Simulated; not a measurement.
# Functionals and the couplings of LuHg (Pm-3m)

Aim: see how the functional changes the couplings of LuHg (Pm-3m) at the wavevectors of a 2×2×2 supercell.

Calculated with an electronic-structure code; DFT PBEsol, scalar-relativistic, plane waves, PAW, in the first sound run; inputs show where later runs differ.

### 1. Set-up

Symmetry: Pm-3m, No. 221, cubic system. The conventional cell has a = 3.607 Å, b = 3.607 Å, c = 3.607 Å, α = 90.00°, β = 90.00°, γ = 90.00°. Nearest to Lu lie 8 Hg at 3.12 Å. Nearest to Hg lie 8 Lu at 3.12 Å. Farther neighbours are not listed.

### 2. Relaxing cell and atoms

The structure is brought to rest under this functional.

Input file input.yaml:

```yaml
crystal:
  lattice:
    - [3.607, 0.0, 0.0]
    - [0.0, 3.607, 0.0]
    - [0.0, 0.0, 3.607]
  atoms:
    - { symbol: Lu, position: [0.5, 0.5, 0.5] }
    - { symbol: Hg, position: [0.0, 0.0, 0.0] }
kpoints:
  mp_grid: { grid: [8, 8, 8] }
hamiltonian:
  xc: pbesol
scf:
  occupations: { method: gaussian, width: 0.1 }
output:
  forces: true
  stress: true
  eigenvalues: true
  write_density: true
  write_potential: true
  elf: true
  volumetric_format: npy
relax:
  adjacent_minimum: "off"
  f_tol: 0.005
  max_steps: 80
  cell: { stress_tol: 0.05 }
```

Command:

```
dft run input.yaml --threads 8 --pin off --max-ram 20480MiB --backend cpu --events-out ev --progress --plain --runs-dir out
```

Numbers of over 12 decimals in the logs are rounded to 6 here.

Output:

```text
[the first part of the log is left out]
  E_xc         = -437.214957
  E_vxc        = -521.586225  (∫ρ·V_xc dr)
  E_paw        = -17053.904776  (= ΣΔE_a)
  E_vpaw       = -91.156373  (= ΣTr[D̂ρ^β])
  E_aug_tail   = 0.000911  (compensation charges beyond the density's cutoff)
  E_ewald      = -7442.613681
  E_core_change = 1.520819  (= ΣΔE_core)
  E_smearing   = -0.008901  (= −TS)
  E_closure    = -0.000000  (closes the sum)
  Σ components = -28280.568465   (vs F -28280.568465, Δ=0.00e0)
--- Forces (eV/Å), atoms counted from 1 ---
  atom   1  Lu    -0.00000000     0.00000000     0.00000000
  atom   2  Hg    -0.00000000    -0.00000000    -0.00000000
  max |Σ_I F_I| component: 8.94e-29 eV/Å
--- Stress (GPa, compression-positive) ---
       -0.029411      -0.000000       0.000000
       -0.000000      -0.029411      -0.000000
        0.000000      -0.000000      -0.029411
  P = ⅓ Tr σ = -0.0294 GPa (-0.294 kbar)
--- Band table (eV; the first three rows and the last of 35) ---
  k-point 0: bands = ["-98.7214", "-47.0699", "-47.0699", "-47.0699", "-39.7984", "-10.3986", "-10.3986", "-10.3986", "8.0569", "8.9137", "8.9137", "9.6187", "9.6187", "9.6187", "11.4490", "11.4490", "11.4490", "11.4543", "11.4543", "11.4543", "11.4736", "17.4360", "17.4360", "21.4856", "21.4856", "21.4856", "21.5229"]
  k-point 1: bands = ["-98.7214", "-47.0705", "-47.0699", "-47.0699", "-39.7975", "-10.4282", "-10.3966", "-10.3966", "8.2973", "8.9371", "9.0060", "9.5920", "9.5920", "9.6238", "11.4480", "11.4530", "11.4530", "11.4534", "11.4613", "11.4613", "11.4810", "17.2277", "17.3844", "20.1537", "20.1537", "20.5523", "21.4336"]
  k-point 2: bands = ["-98.7214", "-47.0719", "-47.0698", "-47.0698", "-39.7953", "-10.4989", "-10.3919", "-10.3919", "8.8698", "8.9944", "9.3695", "9.5294", "9.5294", "9.6360", "11.4351", "11.4625", "11.4625", "11.4648", "11.4781", "11.4781", "11.4993", "15.9647", "17.2566", "19.1046", "19.1046", "20.3831", "21.3091"]
  k-point 34: bands = ["-98.7212", "-47.0732", "-47.0732", "-47.0732", "-39.7810", "-10.5491", "-10.5491", "-10.5491", "9.1833", "9.1833", "9.1833", "10.1021", "10.1021", "11.3754", "11.4459", "11.4459", "11.4459", "11.4785", "11.4785", "11.4785", "14.8497", "14.8497", "14.8497", "15.4045", "22.3256", "22.3256", "22.3256"]
--- Relaxed structure (3 steps of the walk, 3 accepted, 1 SCFs on fresh bases) ---
  F+E_penalty+E_count = -28280.56846533 eV   max|allowed force component| = 4.786e-29 eV/Å   (the final SCF, on the basis selected at the relaxed cell)
  cell:  # Å, volume = 46.2348 Å³
    - [3.589134, 0, 0]
    - [0, 3.589134, 0]
    - [0, 0, 3.589134]
  atoms:
    - { symbol: Lu, position: [0.500000, 0.500000, 0.500000] }
    - { symbol: Hg, position: [0, 0, 0] }
```

The job ended after 3.2 s (8 threads of Arm Neoverse V1, shared host; peak memory 0.42 GiB; 19 s of CPU time).

The steps of the relaxation:

| step | energy less that of the first step (eV) | largest force component (eV/Å) | pressure (GPa) | volume (Å³) |
| --- | --- | --- | --- | --- |
| 1 | 0.0000 | 0.0000 | -1.20 | 46.93 |
| 2 | -0.0014 | 0.0000 | 1.01 | 45.67 |
| 3 | -0.0029 | 0.0000 | -0.03 | 46.23 |
| 4 | -0.0027 | 0.0000 | -0.03 | 46.23 |

The log counts 1 steps on a newly chosen plane-wave basis, not all of them marked here; energy and pressure can jump at such steps.

| conventional cell, symmetrised | before | after | change |
| --- | --- | --- | --- |
| a (Å) | 3.607 | 3.589 | -0.5 % |
| b (Å) | 3.607 | 3.589 | -0.5 % |
| c (Å) | 3.607 | 3.589 | -0.5 % |
| volume (Å³/atom) | 23.46 | 23.12 | -1.5 % |

Final coordinates:

```xyz
2
Lattice="3.5891 0.0000 0.0000 0.0000 3.5891 0.0000 0.0000 0.0000 3.5891" Properties=species:S:1:pos:R:3 pbc="T T T"
Lu    1.7946    1.7946    1.7946
Hg    0.0000    0.0000    0.0000
```

Numbers from this step:

* pressure: -0.02941 GPa
* volume per atom: 23.12 Å³/atom
* metallic on mesh: yes
* gap on the k-mesh: 0 eV

ELF in the ac plane at fractional y = 0.000, with atoms of Hg within 0.2 Å of it. It is the smooth field of the valence electrons, not physical close to the nuclei.

Ten even steps from '0' (0.15) to '9' (0.76), each cell a mean:
```
87542222223467
65432222222456
54322322232344
33223322233223
22233211123322
22222100012222
12222100012222
22222100012222
22233211123322
22223322233222
44322322232234
65432222222345
86542222223457
98642221223568
```
Columns run along a (3.6 Å), rows up along c (3.6 Å). Atoms in or near the plane, at fractional coordinates: Hg at (0.00, 0.00).

Electrostatic potential energy in the ac plane at fractional y = 0.000, with atoms of Hg within 0.2 Å of it. With pseudopotentials it is smooth inside the atoms' cores, unlike the true potential.

Ten even steps from '0' (-31 eV) to '9' (20 eV), each cell a mean:
```
00037999997200
00158999998410
22579999998742
67899999999887
99999999999999
99999999999999
99999999999999
99999999999999
99999999999999
78899999999987
34689999999753
00268999998510
00048999997200
00037999996200
```
Columns run along a (3.6 Å; values clipped at the 3rd and 97th percentile), rows up along c (3.6 Å). Atoms in or near the plane, at fractional coordinates: Hg at (0.00, 0.00).

Valence density in the ac plane at fractional y = 0.000, with atoms of Hg within 0.2 Å of it. It is the smooth field of the valence electrons, not physical close to the nuclei.

Values in e/Å³, 14 rows by 14 columns, each cell a mean:
```
14 11  6  2  1  0  0  0  0  0  1  3  7 12
 8  7  4  1  0  0  0  0  0  0  1  2  4  7
 3  3  1  1  0  0  0  0  0  0  0  1  2  3
 1  1  1  0  0  0  0  0  0  0  0  0  1  1
 0  0  0  0  0  0  0  0  0  0  0  0  0  0
 0  0  0  0  0  0  0  0  0  0  0  0  0  0
 0  0  0  0  0  0  0  0  0  0  0  0  0  0
 0  0  0  0  0  0  0  0  0  0  0  0  0  0
 0  0  0  0  0  0  0  0  0  0  0  0  0  0
 1  1  0  0  0  0  0  0  0  0  0  0  0  1
 3  2  1  1  0  0  0  0  0  0  0  1  1  2
 7  6  3  1  0  0  0  0  0  0  1  1  4  6
13 10  6  2  1  0  0  0  0  0  1  3  7 11
17 13  7  3  1  0  0  0  0  0  1  3  8 14
```
Columns run along a (3.6 Å), rows up along c (3.6 Å). Atoms in or near the plane, at fractional coordinates: Hg at (0.00, 0.00).

The largest force is now zero by symmetry and the largest stress component 0.029 GPa, small enough for phonons.

### 3. Couplings from displaced supercells: Gaussian smearing of 0.3 eV

Displaced supercells give the couplings at their own wavevectors under any functional, without linear response.

Input file input.yaml:

```yaml
crystal:
  lattice:
    - [3.5891338527, 0.0, 0.0]
    - [0.0, 3.5891338527, 0.0]
    - [0.0, 0.0, 3.5891338527]
  atoms:
    - { symbol: Lu, position: [0.5, 0.5, 0.5] }
    - { symbol: Hg, position: [0.0, 0.0, 0.0] }
kpoints:
  mp_grid: { grid: [8, 8, 8] }
hamiltonian:
  xc: pbesol
scf:
  occupations: { method: gaussian, width: 0.3 }
output:
  eigenvalues: true
phonons:
  method: fd
  supercell: [2, 2, 2]
  temperatures: { t_max: 1000, t_step: 50 }
  qpath:
    path:
      - [[0.0, 0.0, 0.0], [0.0, 0.5, 0.0], [0.5, 0.5, 0.0], [0.0, 0.0, 0.0], [0.5, 0.5, 0.5], [0.0, 0.5, 0.0]]
      - [[0.5, 0.5, 0.5], [0.5, 0.5, 0.0]]
    npoints: 10
  commensurate_couplings: { mesh: [16, 16, 16] }
```

Output:

```text
[...]
Crystal: 16 atoms, lattice volume = 369.878 Å³
Basis set: ecut = 420 eV, 7123 PW (Γ), exchange–correlation on 96×96×96 points (8 copies of the dense FFT grid, shifted against one another)
Bands: 216, of which v1, the nominal top of the filled ones, is band 180 counted from 1 (179 counted from 0)
Symmetry: 384 space group operations
k-points: 10 of 64
[...]
SCF iter   1: F=—  HF=-226244.794297 eV  |F-HF|=—  |Δ(HF+E_count)|=         —  Δρ=3.46e-8  dr2=8.23e-12  ethr=1.00e-12  ⟨swp⟩=3.0  Hψ=5507  notcnv=0
[...]
SCF iter   2: F=-226244.794297 eV  HF=-226244.794297 eV  |F-HF|=0.00e0  |Δ(HF+E_count)|=    0.00e0  Δρ=2.15e-8  dr2=2.67e-12  ethr=1.00e-12  ⟨swp⟩=4.3  Hψ=7870  notcnv=0
SCF 1 converged in 2 iterations: F = -226244.794297 eV  dr2 = 2.67e-12
[...]
Crystal: 2 atoms, lattice volume = 46.235 Å³
Basis set: ecut = 420 eV, 895 PW (Γ), exchange–correlation on 48×48×48 points (8 copies of the dense FFT grid, shifted against one another)
Bands: 27, of which v1, the nominal top of the filled ones, is band 23 counted from 1 (22 counted from 0)
Symmetry: 48 space group operations
k-points: 35 of 512
[...]
SCF iter   1: F=—  HF=-28280.601083 eV  |F-HF|=—  |Δ(HF+E_count)|=         —  Δρ=2.67e-3  dr2=3.55e-3  ethr=1.77e-3  ⟨swp⟩=5.1  Hψ=4636  notcnv=0
[...]
SCF iter   9: F=-28280.599287 eV  HF=-28280.599287 eV  |F-HF|=2.18e-11  |Δ(HF+E_count)|=  7.28e-11  Δρ=2.39e-7  dr2=2.81e-11  ethr=1.00e-12  ⟨swp⟩=4.8  Hψ=3661  notcnv=0
SCF 2 converged in 9 iterations: F = -28280.599287 eV  dr2 = 2.81e-11
[...]
NSCF: frozen V_eff on 165 k-points
phonons: the bands overlap, so this run is a metal and interpolates without the dipole-dipole term. If the crystal is really an insulator or semiconductor, its LO-TO splitting is missing
Symmetry: 6 space group operations
k-points: 13 of 64 (time reversal used)
iter 1 solved again at ethr=7.40e-8 eV; its pass at ethr=3.10e-3 eV (dr2=2.67e-4 eV) is discarded
[...]
SCF iter  10: F=-226244.794288 eV  HF=-226244.794288 eV  |F-HF|=0.00e0  |Δ(HF+E_count)|=  2.91e-11  Δρ=1.64e-8  dr2=7.88e-13  ethr=1.00e-12  ⟨swp⟩=7.2  Hψ=16045  notcnv=0
SCF 3 converged in 10 iterations: F = -226244.794288 eV  dr2 = 7.88e-13
[...]
SCF iter  11: F=-226244.794282 eV  HF=-226244.794282 eV  |F-HF|=0.00e0  |Δ(HF+E_count)|=  2.91e-11  Δρ=1.18e-8  dr2=6.92e-13  ethr=1.00e-12  ⟨swp⟩=6.7  Hψ=15515  notcnv=0
SCF 4 converged in 11 iterations: F = -226244.794282 eV  dr2 = 6.92e-13
[...]
SCF converged after 2 iterations
Free energy (F): -226244.794297 eV
[...]
Internal energy: -226244.252371 eV  (E = F + TS)
E sigma→0 (E₀):  -226244.523334 eV
Entropy (-TS):   -0.541926 eV (-33.870 meV/atom)
Fermi energy:    16.955918 eV
[...]
--- Band table (eV; the first three rows and the last of 10) ---
  k-point 0: bands = [... 176 lower, 16.0569, 16.0569, 16.0569, 16.0569, 17.0773, 17.0773, 17.0773, 17.3280, ... 32 higher]
  k-point 1: bands = [... 176 lower, 15.8438, 16.5008, 16.5008, 17.0492, 17.1335, 17.2339, 17.2937, 17.2937, ... 32 higher]
  k-point 2: bands = [... 176 lower, 15.9654, 15.9654, 17.2656, 17.2656, 17.3454, 17.3454, 17.3454, 17.3454, ... 32 higher]
  k-point 9: bands = [... 176 lower, 16.7506, 16.7506, 16.7506, 16.7506, 16.7506, 16.7506, 16.7506, 16.7506, ... 32 higher]
--- Phonons: 2 displaced members + reference (amplitude 0.0025 Å, Σ member SCF iterations 21) ---
  symmetry images taken by strict's conditions (phonons.symmetry_images: auto; settled by the electron–phonon couplings asked for (phonons.commensurate_couplings))
  ASR residual: 1.355e-4 → 0.000e0 eV/Å²; symmetrization residual: 1.784e-5 eV/Å²
  largest component of a force at the reference: 2.6e-28 eV/Å
  ASR residual per site (eV/Å²): 1.35e-4 6.61e-5
  Γ frequencies (cm⁻¹): 0.00 0.00 0.00 86.68 86.68 86.68
  density of states and harmonic sums: on the 18×18×18 q-mesh, interpolated from the force constants of a 2×2×2 supercell (no non-analytic term)
  largest difference from the sums on the solved wave vectors: F 9.95e-2 eV, S 1.32e-4 and C_V 3.23e-5 eV/K
  zero-point energy: 0.026550 eV/cell   skipped modes (ω ≤ 0): 3   left out of the sums: 8.57e-5 of the cell's modes: C_V's classical limit lies that fraction below 3 k_B per atom; for a crystal, a wire or a layer, F and S can be off by more, and a phonons.interpolated_qmesh denser along its periods is the remedy for the sampling
--- Electron–phonon couplings at the supercell's wavevectors ---
  state of the undisplaced supercell: not shown to be the lowest
  width 0.196 eV: 0.7357 states/eV per spin and cell of the deck; 1.4 effective pairs of levels carry the sum of the wavevector with the fewest (too few for a mean over the Fermi surface: type a denser kpoints.mp_grid, or phonons.commensurate_couplings.mesh where the run serves it)
[...]
the sum of the mean-square elements of a wavevector's modes changes by up to 2694 % from one width to the next
  largest symmetry spillage (the part of a state that a symmetry operation carries out of the states read, times the state's relative weight): 1.5e-14; largest part of a state at the Fermi level at other wavevectors: 3.8e-14; largest part that the displaced supercells' bands leave out of one (if empty, times its weight): 8.3e-7; largest element of a rigid motion over the largest of one site's: 1.2e-15
--- Electron–phonon couplings at the supercell's wavevectors, on the mesh [16, 16, 16] ---
  state of the deck's cell: not shown to be the lowest (behind its own solve no lower one is searched for)
  the Fermi level of this mesh's own levels, counted from the SCF's: -0.0042 eV
[...]
```

The job ended after 64 s (8 threads; peak memory 3.3 GiB; 8.1 min of CPU time).

In the SCF lines HF is the Harris–Foulkes energy and dr2 the Hartree energy of the density residual, in eV; the loop may stop once dr2 is under the threshold and the program's other checks hold. Hψ counts applications of the Hamiltonian.

Numbers from this step:

* zero point energy: 0.02655 eV/cell
* share of imaginary modes in the plain interpolation between solved wavevectors: 0
* highest frequency, solved or plainly interpolated: 119.6 cm⁻¹
* Debye temperature (second moment): 142 K

At the supercell's wavevectors; few wavevectors, no converged lambda. Couplings at the supercell's wavevectors:

| channel | q1 | q2 | q3 | star | mode | omega (meV) | lambda, width 0.196 eV | lambda, width 0.393 eV | <D²> (eV/Å)², width 0.196 eV | <D²> (eV/Å)², width 0.393 eV |
| --- | --- | --- | --- | --- | --- | --- | --- | --- | --- | --- |
| 1 | 0 | 0 | 0 | 1 | 4 | 10.75 | 4.71e-4 | 0.00746 | 0.001129 | 0.03154 |
| 1 | 0 | 0 | 0 | 1 | 5 | 10.75 | 4.71e-4 | 0.00746 | 0.001129 | 0.03154 |
| 1 | 0 | 0 | 0 | 1 | 6 | 10.75 | 4.71e-4 | 0.00746 | 0.001129 | 0.03154 |
| 1 | 0 | 0 | 0.5 | 3 | 1 | 7.345 | 0.003625 | 0.03023 | 0.01038 | 0.08942 |
| 1 | 0 | 0 | 0.5 | 3 | 2 | 7.345 | 0.003625 | 0.03023 | 0.01038 | 0.08942 |
| 1 | 0 | 0 | 0.5 | 3 | 3 | 8.804 | 0.5319 | 0.2311 | 2.188 | 0.9822 |
| 1 | 0 | 0 | 0.5 | 3 | 4 | 9.386 | 0.00638 | 0.02434 | 0.02602 | 0.1026 |
| 1 | 0 | 0 | 0.5 | 3 | 5 | 9.386 | 0.00638 | 0.02434 | 0.02602 | 0.1026 |
| 1 | 0 | 0 | 0.5 | 3 | 6 | 13.62 | 0.07978 | 0.09467 | 0.6853 | 0.8399 |
| 1 | 0 | 0.5 | 0.5 | 3 | 1 | 4.248 | 0.2032 | 0.2071 | 0.1966 | 0.219 |
| 1 | 0 | 0.5 | 0.5 | 3 | 2 | 4.248 | 0.2032 | 0.2071 | 0.1966 | 0.219 |
| 1 | 0 | 0.5 | 0.5 | 3 | 3 | 6.696 | 0.002027 | 0.02818 | 0.004414 | 0.06707 |
| 1 | 0 | 0.5 | 0.5 | 3 | 4 | 6.884 | 0.00443 | 0.03743 | 0.01169 | 0.108 |
| 1 | 0 | 0.5 | 0.5 | 3 | 5 | 14.83 | 0.02666 | 0.04602 | 0.2948 | 0.5562 |
| 1 | 0 | 0.5 | 0.5 | 3 | 6 | 14.83 | 0.02666 | 0.04602 | 0.2948 | 0.5562 |
| 1 | 0.5 | 0.5 | 0.5 | 1 | 1 | 7.816 | 0.7408 | 0.3363 | 1.247 | 1.1 |
| 1 | 0.5 | 0.5 | 0.5 | 1 | 2 | 7.816 | 0.7408 | 0.3363 | 1.247 | 1.1 |
| 1 | 0.5 | 0.5 | 0.5 | 1 | 3 | 7.816 | 0.7408 | 0.3363 | 1.247 | 1.1 |
| 1 | 0.5 | 0.5 | 0.5 | 1 | 4 | 11.8 | 0.1074 | 0.05927 | 0.3598 | 0.3857 |
| 1 | 0.5 | 0.5 | 0.5 | 1 | 5 | 11.8 | 0.1074 | 0.05927 | 0.3598 | 0.3857 |
| 1 | 0.5 | 0.5 | 0.5 | 1 | 6 | 11.8 | 0.1074 | 0.05927 | 0.3598 | 0.3857 |

At the supercell's wavevectors; few wavevectors, no converged lambda. The same on a denser k mesh:

| channel | q1 | q2 | q3 | star | mode | omega (meV) | lambda, width 0.196 eV | lambda, width 0.393 eV | <D²> (eV/Å)², width 0.196 eV | <D²> (eV/Å)², width 0.393 eV |
| --- | --- | --- | --- | --- | --- | --- | --- | --- | --- | --- |
| 1 | 0 | 0 | 0 | 1 | 4 | 10.75 | 0.01175 | 0.009421 | 0.03014 | 0.03909 |
| 1 | 0 | 0 | 0 | 1 | 5 | 10.75 | 0.01175 | 0.009421 | 0.03014 | 0.03909 |
| 1 | 0 | 0 | 0 | 1 | 6 | 10.75 | 0.01175 | 0.009421 | 0.03014 | 0.03909 |
| 1 | 0 | 0 | 0.5 | 3 | 1 | 7.345 | 0.02884 | 0.03453 | 0.08841 | 0.1098 |
| 1 | 0 | 0 | 0.5 | 3 | 2 | 7.345 | 0.02884 | 0.03453 | 0.08841 | 0.1098 |
| 1 | 0 | 0 | 0.5 | 3 | 3 | 8.804 | 0.2912 | 0.1472 | 1.282 | 0.6725 |
| 1 | 0 | 0 | 0.5 | 3 | 4 | 9.386 | 0.01366 | 0.02595 | 0.05965 | 0.1176 |
| 1 | 0 | 0 | 0.5 | 3 | 5 | 9.386 | 0.01366 | 0.02595 | 0.05965 | 0.1176 |
| 1 | 0 | 0 | 0.5 | 3 | 6 | 13.62 | 0.08569 | 0.07856 | 0.7881 | 0.7496 |
| 1 | 0 | 0.5 | 0.5 | 3 | 1 | 4.248 | 0.2093 | 0.1937 | 0.2245 | 0.2318 |
| 1 | 0 | 0.5 | 0.5 | 3 | 2 | 4.248 | 0.2093 | 0.1937 | 0.2245 | 0.2318 |
| 1 | 0 | 0.5 | 0.5 | 3 | 3 | 6.696 | 9.35e-4 | 0.006777 | 0.002258 | 0.01826 |
| 1 | 0 | 0.5 | 0.5 | 3 | 4 | 6.884 | 0.006295 | 0.01843 | 0.01842 | 0.06019 |
| 1 | 0 | 0.5 | 0.5 | 3 | 5 | 14.83 | 0.03907 | 0.04356 | 0.4791 | 0.5961 |
| 1 | 0 | 0.5 | 0.5 | 3 | 6 | 14.83 | 0.03907 | 0.04356 | 0.4791 | 0.5961 |
| 1 | 0.5 | 0.5 | 0.5 | 1 | 1 | 7.816 | 0.4159 | 0.2159 | 1.302 | 1.114 |
| 1 | 0.5 | 0.5 | 0.5 | 1 | 2 | 7.816 | 0.4159 | 0.2159 | 1.302 | 1.114 |
| 1 | 0.5 | 0.5 | 0.5 | 1 | 3 | 7.816 | 0.4159 | 0.2159 | 1.302 | 1.114 |
| 1 | 0.5 | 0.5 | 0.5 | 1 | 4 | 11.8 | 0.05732 | 0.03147 | 0.3569 | 0.3229 |
| 1 | 0.5 | 0.5 | 0.5 | 1 | 5 | 11.8 | 0.05732 | 0.03147 | 0.3569 | 0.3229 |
| 1 | 0.5 | 0.5 | 0.5 | 1 | 6 | 11.8 | 0.05732 | 0.03147 | 0.3569 | 0.3229 |

Among the solved wavevectors the lowest mode, translations apart, is 34.3 cm⁻¹, so these are real on this k mesh.

[end of part 1 of 2]

[Logs are printed without paths, hosts, clocks, repeated set-up lines and the standing remarks that a program may print on its own settings, such as how far it seeks lower states.]

[Hosts, paths, dates, database ids (printed as entryN), source tags and the programs' standing remarks are cut or masked in the printed files.]
